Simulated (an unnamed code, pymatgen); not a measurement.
# Powder indexing, worked

A single-phase powder gives the lines below with Cu Kα1 X-rays, λ = 1.54056 Å. It contains Cd, Cl, F and Li. Its calculated density is 2.93 g/cm³.

The pattern is calculated, not measured: kinematic powder X-ray diffraction, neutral independent atoms without anomalous dispersion, Lorentz-polarisation factor of an unpolarised beam without monochromator (pymatgen; isotropic B of 0.38 Å² (Cd), 0.42 Å² (Cl), 0.57 Å² (F) and 0.53 Å² (Li)). Listed are lines of intensity 0.5 or more between 0° and 80°, the first 20.

| 2θ (°) | I |
| --- | --- |
| 16.870 | 100.0 |
| 20.644 | 50.2 |
| 23.942 | 5.5 |
| 23.949 | 5.5 |
| 26.778 | 38.2 |
| 34.120 | 45.0 |
| 38.291 | 12.1 |
| 38.299 | 12.1 |
| 40.213 | 32.1 |
| 41.999 | 11.9 |
| 43.890 | 9.9 |
| 43.898 | 9.9 |
| 45.563 | 14.1 |
| 48.920 | 1.7 |
| 48.923 | 1.7 |
| 49.018 | 7.2 |
| 49.032 | 7.2 |
| 52.216 | 4.5 |
| 53.729 | 6.4 |
| 53.742 | 6.3 |

Find the lattice, the cell and the symmetry.

A cell with orthorhombic axes accounts for every line: 1/d² = h²/a² + k²/b² + l²/c². Least squares over the listed lines gives 1/a² = 0.018137, 1/b² = 0.018128 and 1/c² = 0.054110 Å⁻².

| 2θ (°) | 1/d² obs | hkl | 1/d² calc |
| --- | --- | --- | --- |
| 16.870 | 0.03627 | 110 | 0.03626 |
| 20.644 | 0.05411 | 001 | 0.05411 |
| 23.942 | 0.07251 | 020 | 0.07251 |
| 23.949 | 0.07255 | 200 | 0.07255 |
| 26.778 | 0.09037 | 111 | 0.09037 |
| 34.120 | 0.14506 | 220 | 0.14506 |
| 38.291 | 0.18129 | 130 | 0.18129 |
| 38.299 | 0.18136 | 310 | 0.18136 |
| 40.213 | 0.19917 | 221 | 0.19917 |
| 41.999 | 0.21644 | 002 | 0.21644 |
| 43.890 | 0.23539 | 131 | 0.23540 |
| 43.898 | 0.23547 | 311 | 0.23547 |
| 45.563 | 0.25270 | 112 | 0.25270 |
| 48.920 | 0.28895 | 022 | 0.28895 |
| 48.923 | 0.28898 | 202 | 0.28899 |
| 49.018 | 0.29004 | 040 | 0.29004 |
| 49.032 | 0.29019 | 400 | 0.29020 |
| 52.216 | 0.32639 | 330 | 0.32638 |
| 53.729 | 0.34415 | 041 | 0.34415 |
| 53.742 | 0.34431 | 401 | 0.34431 |

Cell: a = 7.4253 Å, b = 7.4273 Å, c = 4.2989 Å; volume 237.1 Å³. The axes may be named in another order, which changes the symbols below.

All indices obey h+k=2n, so the lattice is C-centred (C). The space group sets no further condition on zones or rows. Absences alone leave C222, Cmm2, C2mm, Cm2m and Cmmm; intensities must choose among them.

The cell's mass is ρV/1.6605 = 419 u, which 2 × LiCdCl2F (209.26 u each) matches.

The pattern was computed from this structure, LiCdCl2F, Cmmm (no. 65):

```
site  atom    x    y    z
  2b    Cd  1/2    0    0
  4e    Cl  1/4  1/4    0
  2c     F  1/2    0  1/2
  2d    Li    0    0  1/2
```

The structure is made up (other elements in a known structure type) and was relaxed with DFT (PBE) in that symmetry; it need not be stable.

What the underlying runs cost (LiCdCl2F), all on 4 threads of Intel Xeon Platinum 8488C (Sapphire Rapids), shared host:

| program | run | level | atoms | k-mesh | cutoff | wall time |
| --- | --- | --- | --- | --- | --- | --- |
| pymatgen | X-ray powder pattern | – | – | – | – | 1.4 s |
| unnamed code | cell relaxation | PBE | 5 | 6×6×6 | 420 eV | 27 s |

[Logs are printed without paths, hosts, clocks, repeated set-up lines and the standing remarks that a program may print on its own settings, such as how far it seeks lower states.]

[A formula made up here can match a known compound.]
